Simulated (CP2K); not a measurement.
# Core excitations of 4-methylpyridine, part 2 of 2

Aim: the absorption lines of gas-phase 4-methylpyridine (N K edge), atom by atom, and how they depend on functional, basis and the core-level correction.

CP2K 2026.2; core excitations of 4-methylpyridine by linear-response TDDFT with core-valence separation.

So far. Step 4 (GW2X correction, N K edge): Against PBEh(45%) in aug-cc-pVDZ, the leading line moves by +4.80 eV, to 399.67 eV. Step 5 (Another functional, N K edge): Against PBEh(45%) in aug-cc-pVDZ, the leading line moves by +4.79 eV, to 399.66 eV; the strength of N5's goes from 0.0512 to 0.0592. The next line of N5 over the strength cut lies 6.26 eV higher, against 5.78.

### 6. Another basis, N K edge

Level of this step: core excitations by linear-response TDDFT with core-valence separation, all-electron GAPW, PBEh(45%) (CP2K).

Changed: basis from aug-cc-pVDZ to 6-311G**.

Contents of run.inp:

```
&GLOBAL
  PROJECT mol
  RUN_TYPE ENERGY
  PRINT_LEVEL LOW
  PREFERRED_DIAG_LIBRARY SCALAPACK
&END GLOBAL
&FORCE_EVAL
  &DFT
    BASIS_SET_FILE_NAME EMSL_BASIS_SETS
    POTENTIAL_FILE_NAME POTENTIAL
    AUTO_BASIS RI_XAS MEDIUM
    CHARGE 0
    &MGRID
      CUTOFF 300
      REL_CUTOFF 50
      NGRIDS 5
    &END MGRID
    &QS
      METHOD GAPW
    &END QS
    &POISSON
      PERIODIC NONE
      PSOLVER WAVELET
    &END POISSON
    &SCF
      SCF_GUESS ATOMIC
      EPS_SCF 1.0E-07
      MAX_SCF 60
    &END SCF
    &XC
      &XC_FUNCTIONAL
        &HYB_GGA_XC_PBEH
          _BETA 0.45
        &END HYB_GGA_XC_PBEH
      &END XC_FUNCTIONAL
      &HF
        FRACTION 0.45
        &MEMORY
          MAX_MEMORY 4800
        &END MEMORY
      &END HF
    &END XC
    &XAS_TDP
      &DONOR_STATES
        DEFINE_EXCITED BY_INDEX
        ATOM_LIST 5
        STATE_TYPES 1s
        N_SEARCH 7
        LOCALIZE
      &END DONOR_STATES
      TAMM_DANCOFF T
      N_EXCITED 30
      GRID N 150 200
      &KERNEL
        RI_REGION 3
        &XC_FUNCTIONAL
          &HYB_GGA_XC_PBEH
            _BETA 0.45
          &END HYB_GGA_XC_PBEH
        &END XC_FUNCTIONAL
        &EXACT_EXCHANGE
          FRACTION 0.45
        &END EXACT_EXCHANGE
      &END KERNEL
    &END XAS_TDP
    &LOCALIZE
    &END LOCALIZE
  &END DFT
  &SUBSYS
    &CELL
      ABC 13 13 13
      PERIODIC NONE
    &END CELL
    &TOPOLOGY
      &CENTER_COORDINATES
      &END CENTER_COORDINATES
    &END TOPOLOGY
    &COORD
      C     2.015385   -0.126621    0.113346
      C     0.515965   -0.031381    0.043555
      C    -0.136278    1.197895   -0.120802
      C    -1.529754    1.233341   -0.208576
      N    -2.318294    0.144851   -0.142340
      C    -1.686012   -1.031785    0.019799
      C    -0.299021   -1.168871    0.117567
      H     2.441154   -0.254455   -0.893953
      H     2.457022    0.782811    0.540369
      H     2.336184   -0.987155    0.714258
      H     0.435744    2.125442   -0.175710
      H    -2.045466    2.188768   -0.337418
      H    -2.328004   -1.915012    0.076102
      H     0.141375   -2.157827    0.253804
    &END COORD
    &KIND C
      BASIS_SET 6-311G**
      POTENTIAL ALL
    &END KIND
    &KIND N
      BASIS_SET 6-311G**
      POTENTIAL ALL
    &END KIND
    &KIND H
      BASIS_SET 6-311G**
      POTENTIAL ALL
    &END KIND
  &END SUBSYS
&END FORCE_EVAL
```

Command:

```bash
$ OMP_NUM_THREADS=2 cp2k.psmp -i run.inp -o run.out
```

Numbers of over 12 decimals in the logs are rounded to 6 here.

Output:

```text
 [... SCF ...]
 Total energy:                                              -287.347419
 [...]
  # Start of calculations for donor state of type 1s for atom   5 of kind N
    The following localized MO(s) have been associated with the donor state(s)
    based on the overlap with the components of a minimal STO basis:
                                             Spin   MO index     overlap(sum)
                                                1          1          0.99862
    The next best overlap for spin 1 is 0.00000 for MO with index    1
    Mulliken population analysis retricted to the associated MO(s) yields:
                                                  Spin  MO index     charge
                                                     1         1      0.999
    Calculations done:
    First singlet XAS excitation energy (eV):                394.375753
  !===========================================================================!
  !     End of TDDFPT driven X-rays absorption spectroscopy calculations      !
  !===========================================================================!
 ENERGY| Total FORCE_EVAL ( QS ) energy [hartree]           -287.347419
```

Elapsed: 52 s, on 2 threads of Arm Neoverse V1, shared host; peak memory 1.5 GiB.

Against PBEh(45%) in aug-cc-pVDZ, the leading line moves by -0.49 eV, to 394.38 eV; the strength of N5's goes from 0.0512 to 0.0537. The next line of N5 over the strength cut lies 6.42 eV higher, against 5.78.

```
              atom  energy (eV)  states  strength, one atom
N5 (bonded to 2 C)       394.38       1              0.0537
                         400.80       1              0.0027
                         401.15       1              0.0073
                         401.71       1              0.0093
```

### 7. Full TDDFT, N K edge

Changed: the Tamm–Dancoff approximation dropped. The orbitals of the earlier run with this functional and basis are copied in, so most of the SCF is skipped.

Contents of run.inp:

```
&GLOBAL
  PROJECT mol
  RUN_TYPE ENERGY
  PRINT_LEVEL LOW
  PREFERRED_DIAG_LIBRARY SCALAPACK
&END GLOBAL
&FORCE_EVAL
  &DFT
    BASIS_SET_FILE_NAME EMSL_BASIS_SETS
    POTENTIAL_FILE_NAME POTENTIAL
    AUTO_BASIS RI_XAS MEDIUM
    CHARGE 0
    &MGRID
      CUTOFF 300
      REL_CUTOFF 50
      NGRIDS 5
    &END MGRID
    &QS
      METHOD GAPW
    &END QS
    &POISSON
      PERIODIC NONE
      PSOLVER WAVELET
    &END POISSON
    &SCF
      SCF_GUESS RESTART
      EPS_SCF 1.0E-07
      MAX_SCF 60
    &END SCF
    &XC
      &XC_FUNCTIONAL
        &HYB_GGA_XC_PBEH
          _BETA 0.45
        &END HYB_GGA_XC_PBEH
      &END XC_FUNCTIONAL
      &HF
        FRACTION 0.45
        &MEMORY
          MAX_MEMORY 4800
        &END MEMORY
      &END HF
    &END XC
    &XAS_TDP
      &DONOR_STATES
        DEFINE_EXCITED BY_INDEX
        ATOM_LIST 5
        STATE_TYPES 1s
        N_SEARCH 7
        LOCALIZE
      &END DONOR_STATES
      TAMM_DANCOFF F
      N_EXCITED 30
      GRID N 150 200
      &KERNEL
        RI_REGION 3
        &XC_FUNCTIONAL
          &HYB_GGA_XC_PBEH
            _BETA 0.45
          &END HYB_GGA_XC_PBEH
        &END XC_FUNCTIONAL
        &EXACT_EXCHANGE
          FRACTION 0.45
        &END EXACT_EXCHANGE
      &END KERNEL
    &END XAS_TDP
    &LOCALIZE
    &END LOCALIZE
  &END DFT
  &SUBSYS
    &CELL
      ABC 13 13 13
      PERIODIC NONE
    &END CELL
    &TOPOLOGY
      &CENTER_COORDINATES
      &END CENTER_COORDINATES
    &END TOPOLOGY
    &COORD
      C     2.015385   -0.126621    0.113346
      C     0.515965   -0.031381    0.043555
      C    -0.136278    1.197895   -0.120802
      C    -1.529754    1.233341   -0.208576
      N    -2.318294    0.144851   -0.142340
      C    -1.686012   -1.031785    0.019799
      C    -0.299021   -1.168871    0.117567
      H     2.441154   -0.254455   -0.893953
      H     2.457022    0.782811    0.540369
      H     2.336184   -0.987155    0.714258
      H     0.435744    2.125442   -0.175710
      H    -2.045466    2.188768   -0.337418
      H    -2.328004   -1.915012    0.076102
      H     0.141375   -2.157827    0.253804
    &END COORD
    &KIND C
      BASIS_SET aug-cc-pVDZ
      POTENTIAL ALL
    &END KIND
    &KIND N
      BASIS_SET aug-cc-pVDZ
      POTENTIAL ALL
    &END KIND
    &KIND H
      BASIS_SET aug-cc-pVDZ
      POTENTIAL ALL
    &END KIND
  &END SUBSYS
&END FORCE_EVAL
```

Output:

```text
 [... SCF ...]
 Total energy:                                              -287.320547
 [...]
  # Start of calculations for donor state of type 1s for atom   5 of kind N
    The following localized MO(s) have been associated with the donor state(s)
    based on the overlap with the components of a minimal STO basis:
                                             Spin   MO index     overlap(sum)
                                                1          1          0.99121
    The next best overlap for spin 1 is 0.00000 for MO with index    1
    Mulliken population analysis retricted to the associated MO(s) yields:
                                                  Spin  MO index     charge
                                                     1         1      0.991
    Calculations done:
    First singlet XAS excitation energy (eV):                394.871260
  !===========================================================================!
  !     End of TDDFPT driven X-rays absorption spectroscopy calculations      !
  !===========================================================================!
 ENERGY| Total FORCE_EVAL ( QS ) energy [hartree]           -287.320547
```

Run time: 34 s. Hardware: 2 threads; peak memory 2.5 GiB.

Against PBEh(45%) in aug-cc-pVDZ, the leading lines stay where they were.

### 8. Scalar relativity, N K edge

Changed: relativity from none to ZORA.

Contents of run.inp:

```
&GLOBAL
  PROJECT mol
  RUN_TYPE ENERGY
  PRINT_LEVEL LOW
  PREFERRED_DIAG_LIBRARY SCALAPACK
&END GLOBAL
&FORCE_EVAL
  &DFT
    BASIS_SET_FILE_NAME EMSL_BASIS_SETS
    POTENTIAL_FILE_NAME POTENTIAL
    AUTO_BASIS RI_XAS MEDIUM
    CHARGE 0
    &MGRID
      CUTOFF 300
      REL_CUTOFF 50
      NGRIDS 5
    &END MGRID
    &QS
      METHOD GAPW
    &END QS
    &POISSON
      PERIODIC NONE
      PSOLVER WAVELET
    &END POISSON
    &SCF
      SCF_GUESS ATOMIC
      EPS_SCF 1.0E-07
      MAX_SCF 60
    &END SCF
    &RELATIVISTIC
      METHOD ZORA
      ZORA_TYPE MP
      TRANSFORMATION ATOM
    &END RELATIVISTIC
    &XC
      &XC_FUNCTIONAL
        &HYB_GGA_XC_PBEH
          _BETA 0.45
        &END HYB_GGA_XC_PBEH
      &END XC_FUNCTIONAL
      &HF
        FRACTION 0.45
        &MEMORY
          MAX_MEMORY 4800
        &END MEMORY
      &END HF
    &END XC
    &XAS_TDP
      &DONOR_STATES
        DEFINE_EXCITED BY_INDEX
        ATOM_LIST 5
        STATE_TYPES 1s
        N_SEARCH 7
        LOCALIZE
      &END DONOR_STATES
      TAMM_DANCOFF T
      N_EXCITED 30
      GRID N 150 200
      &KERNEL
        RI_REGION 3
        &XC_FUNCTIONAL
          &HYB_GGA_XC_PBEH
            _BETA 0.45
          &END HYB_GGA_XC_PBEH
        &END XC_FUNCTIONAL
        &EXACT_EXCHANGE
          FRACTION 0.45
        &END EXACT_EXCHANGE
      &END KERNEL
    &END XAS_TDP
    &LOCALIZE
    &END LOCALIZE
  &END DFT
  &SUBSYS
    &CELL
      ABC 13 13 13
      PERIODIC NONE
    &END CELL
    &TOPOLOGY
      &CENTER_COORDINATES
      &END CENTER_COORDINATES
    &END TOPOLOGY
    &COORD
      C     2.015385   -0.126621    0.113346
      C     0.515965   -0.031381    0.043555
      C    -0.136278    1.197895   -0.120802
      C    -1.529754    1.233341   -0.208576
      N    -2.318294    0.144851   -0.142340
      C    -1.686012   -1.031785    0.019799
      C    -0.299021   -1.168871    0.117567
      H     2.441154   -0.254455   -0.893953
      H     2.457022    0.782811    0.540369
      H     2.336184   -0.987155    0.714258
      H     0.435744    2.125442   -0.175710
      H    -2.045466    2.188768   -0.337418
      H    -2.328004   -1.915012    0.076102
      H     0.141375   -2.157827    0.253804
    &END COORD
    &KIND C
      BASIS_SET aug-cc-pVDZ
      POTENTIAL ALL
    &END KIND
    &KIND N
      BASIS_SET aug-cc-pVDZ
      POTENTIAL ALL
    &END KIND
    &KIND H
      BASIS_SET aug-cc-pVDZ
      POTENTIAL ALL
    &END KIND
  &END SUBSYS
&END FORCE_EVAL
```

Output:

```text
 [... SCF ...]
 Total energy:                                              -287.486514
 [...]
  # Start of calculations for donor state of type 1s for atom   5 of kind N
    The following localized MO(s) have been associated with the donor state(s)
    based on the overlap with the components of a minimal STO basis:
                                             Spin   MO index     overlap(sum)
                                                1          1          0.98566
    The next best overlap for spin 1 is 0.00000 for MO with index    1
    Mulliken population analysis retricted to the associated MO(s) yields:
                                                  Spin  MO index     charge
                                                     1         1      0.985
    Calculations done:
    First singlet XAS excitation energy (eV):                395.417180
  !===========================================================================!
  !     End of TDDFPT driven X-rays absorption spectroscopy calculations      !
  !===========================================================================!
 ENERGY| Total FORCE_EVAL ( QS ) energy [hartree]           -287.486514
```

Run time: 1.8 min. Hardware: 2 threads; peak memory 2.5 GiB; 3.3 min of CPU time.

Against PBEh(45%) in aug-cc-pVDZ, the leading line moves by +0.55 eV, to 395.42 eV.

### 9. Another input, N K edge

In this try the input is made faulty on purpose, to show what that does.

Contents of run.inp:

```
&GLOBAL
  PROJECT mol
  RUN_TYPE ENERGY
  PRINT_LEVEL LOW
  PREFERRED_DIAG_LIBRARY SCALAPACK
&END GLOBAL
&FORCE_EVAL
  &DFT
    BASIS_SET_FILE_NAME EMSL_BASIS_SETS
    POTENTIAL_FILE_NAME POTENTIAL
    AUTO_BASIS RI_XAS MEDIUM
    CHARGE 0
    &MGRID
      CUTOFF 300
      REL_CUTOFF 50
      NGRIDS 5
    &END MGRID
    &QS
      METHOD GAPW
    &END QS
    &POISSON
      PERIODIC NONE
      PSOLVER WAVELET
    &END POISSON
    &SCF
      SCF_GUESS ATOMIC
      EPS_SCF 1.0E-07
      MAX_SCF 60
    &END SCF
    &XC
      &XC_FUNCTIONAL
        &HYB_GGA_XC_PBEH
          _BETA 0.45
        &END HYB_GGA_XC_PBEH
      &END XC_FUNCTIONAL
      &HF
        FRACTION 0.45
        &MEMORY
          MAX_MEMORY 4800
        &END MEMORY
      &END HF
    &END XC
    &XAS_TDP
      &DONOR_STATES
        DEFINE_EXCITED BY_INDEX
        ATOM_LIST 5
        STATE_TYPES 1s
        N_SEARCH 7
        LOCALIZE
      &END DONOR_STATES
      TAMM_DANCOFF T
      N_EXCITED 30
      GRID N 150 200
      &KERNEL
        RI_REGION 3
        &XC_FUNCTIONAL
          &HYB_GGA_XC_PBEH
            _BETA 0.45
          &END HYB_GGA_XC_PBEH
        &END XC_FUNCTIONAL
        &EXACT_EXCHANGE
          FRACTION 0.45
        &END EXACT_EXCHANGE
      &END KERNEL
    &END XAS_TDP
    &LOCALIZE
    &END LOCALIZE
  &END DFT
  &SUBSYS
    &CELL
      ABC 7 7 7
      PERIODIC NONE
    &END CELL
    &TOPOLOGY
      &CENTER_COORDINATES
      &END CENTER_COORDINATES
    &END TOPOLOGY
    &COORD
      C     2.015385   -0.126621    0.113346
      C     0.515965   -0.031381    0.043555
      C    -0.136278    1.197895   -0.120802
      C    -1.529754    1.233341   -0.208576
      N    -2.318294    0.144851   -0.142340
      C    -1.686012   -1.031785    0.019799
      C    -0.299021   -1.168871    0.117567
      H     2.441154   -0.254455   -0.893953
      H     2.457022    0.782811    0.540369
      H     2.336184   -0.987155    0.714258
      H     0.435744    2.125442   -0.175710
      H    -2.045466    2.188768   -0.337418
      H    -2.328004   -1.915012    0.076102
      H     0.141375   -2.157827    0.253804
    &END COORD
    &KIND C
      BASIS_SET aug-cc-pVDZ
      POTENTIAL ALL
    &END KIND
    &KIND N
      BASIS_SET aug-cc-pVDZ
      POTENTIAL ALL
    &END KIND
    &KIND H
      BASIS_SET aug-cc-pVDZ
      POTENTIAL ALL
    &END KIND
  &END SUBSYS
&END FORCE_EVAL
```

Output:

```text
[banner, memory and clock lines left out]
 [... set-up lines ...]
 [... banner ...]
 TOTAL NUMBERS AND MAXIMUM NUMBERS
  Total number of            - Atomic kinds:                                   3
                             - Atoms:                                         14
                             - Shell sets:                                    91
                             - Shells:                                        98
                             - Primitive Cartesian functions:                168
                             - Cartesian basis functions:                    238
                             - Spherical basis functions:                    224
  Maximum angular momentum of the orbital basis functions:                     2
 SCF PARAMETERS         Density guess:                                    ATOMIC
                        max_scf:                                              60
                        max_scf_history:                                       0
                        max_diis:                                              4
                        eps_scf:                                        1.00E-07
                        eps_scf_history:                                0.00E+00
                        eps_diis:                                       1.00E-01
                        eps_eigval:                                     1.00E-05
                        level_shift [a.u.]:                             0.000000
                        Mixing method:                           DIRECT_P_MIXING
                        No outer SCF
 Extrapolation method: initial_guess
 Number of electrons:                                                         50
 Number of occupied orbitals:                                                 25
 Number of molecular orbitals:                                                25
 Number of orbital functions:                                                224
 Number of independent orbital functions:                                    224
 SCF WAVEFUNCTION OPTIMIZATION
  Step     Update method      Time    Convergence         Total energy    Change
 *** WARNING in pw/ps_wavelet_methods.F:234 :: Density non-zero on the ***
 *** edges of the unit cell: wrong results in WAVELET solver           ***
     1 P_Mix/Diag. 0.40E+00   24.2   746.59630508      -289.5458373960 -2.90E+02
 *** WARNING in pw/ps_wavelet_methods.F:234 :: Density non-zero on the ***
 *** edges of the unit cell: wrong results in WAVELET solver           ***
     2 P_Mix/Diag. 0.40E+00    2.6   328.32725665      -288.5107310506  1.04E+00
 *** WARNING in pw/ps_wavelet_methods.F:234 :: Density non-zero on the ***
 *** edges of the unit cell: wrong results in WAVELET solver           ***
     3 P_Mix/Diag. 0.40E+00    2.6   573.59008024      -287.9848173046  5.26E-01
 *** WARNING in pw/ps_wavelet_methods.F:234 :: Density non-zero on the ***
 *** edges of the unit cell: wrong results in WAVELET solver           ***
     4 P_Mix/Diag. 0.40E+00    2.6   247.78866395      -287.7997199762  1.85E-01
[...]
*** WARNING in pw/ps_wavelet_methods.F:234 :: Density non-zero on the ***
 *** edges of the unit cell: wrong results in WAVELET solver           ***
    59 P_Mix/Diag. 0.40E+00    2.6   443.99916724      -287.2013368325  6.85E-02
 *** WARNING in pw/ps_wavelet_methods.F:234 :: Density non-zero on the ***
 *** edges of the unit cell: wrong results in WAVELET solver           ***
    60 P_Mix/Diag. 0.40E+00    2.6   444.03438325      -287.2697784489 -6.84E-02
  Leaving inner SCF loop after reaching    60 steps.
  Electronic density on regular grids:        -36.9568400309       13.0431599691
  Core density on regular grids:               50.0000000000       -0.0000000000
  Hard and soft densities (Lebedev):         -770.4712671161     -757.4281067587
  Total Rho_soft + Rho1_hard - Rho1_soft      -50.0000003883
  Total charge density (r-space):              -0.0000003883
  Total Rho_soft + Rho0_soft (g-space):        -0.0000004620
  Overlap energy of the core charge distribution:               1.07367e-05
  Self energy of the core charge distribution:               -232.349374
  Core Hamiltonian energy:                                    -50.160039
  Hartree energy:                                              93.357385
  Exchange-correlation energy:                                 -9.238469
  Hartree-Fock Exchange energy:                               -17.423106
  GAPW| Exc from hard and soft atomic rho1:                   -14.156819
  GAPW| local Eh = 1 center integrals:                        -57.299367
  Total energy:                                              -287.269778
 *******************************************************************************
 *   ___                                                                       *
 *  /   \                                                                      *
 * [ABORT]                                                                     *
 *  \___/     SCF run NOT converged. To continue the calculation regardless,   *
 *    |             please set the keyword IGNORE_CONVERGENCE_FAILURE.         *
 *  O/|                                                                        *
 * /| |                                                                        *
 * / \                                                            qs_scf.F:702 *
 *******************************************************************************
```

Run time: 2.9 min. Hardware: 2 threads; peak memory 1.6 GiB.

The run stopped without converging, so none of its numbers is a property of the system.

The fault put into the input: the box is far too small for the diffuse states.

### 10. The N K edge level by level

```
           level  exact exchange (%)  N5 (eV)
       PBEh(45%)                  45   394.87
       PBEh(60%)                  60   399.66
PBEh(45%) + GW2X                  45   399.67
```

Leading lines.

### 11. What came out

| Item | Value |
| --- | --- |
| N 1s ionisation energy, PBEh(45%) + GW2X | N5 405.23 eV |
| N K edge, leading lines, PBEh(45%) + GW2X | N5 399.67 eV |

**Reading.** ZORA raises the N K line by 0.55 eV in this basis. At the N K edge the leading line of N5 moves from 394.9 eV (PBEh(45%)) to 399.7 eV (PBEh(60%)); with GW2X it lies at 399.7 eV (PBEh(45%)). Lines are vertical, at one geometry, with no vibrational structure. GW2X ionisation energies and lines can be off by 1 to 2 eV either way, and a good line position may hide errors that cancel. These values hold no scalar relativity, about 0.2 eV for N 1s. Rydberg lines, and the discretised continuum above threshold, depend on the basis and the box.

[Banner, clock and machine lines of the logs are left out without a mark of their own.]

[Logs are printed without paths, hosts, clocks, repeated set-up lines and the standing remarks that a program may print on its own settings, such as how far it seeks lower states.]

[Hosts, paths, dates, database ids (printed as entryN), source tags and the programs' standing remarks are cut or masked in the printed files.]
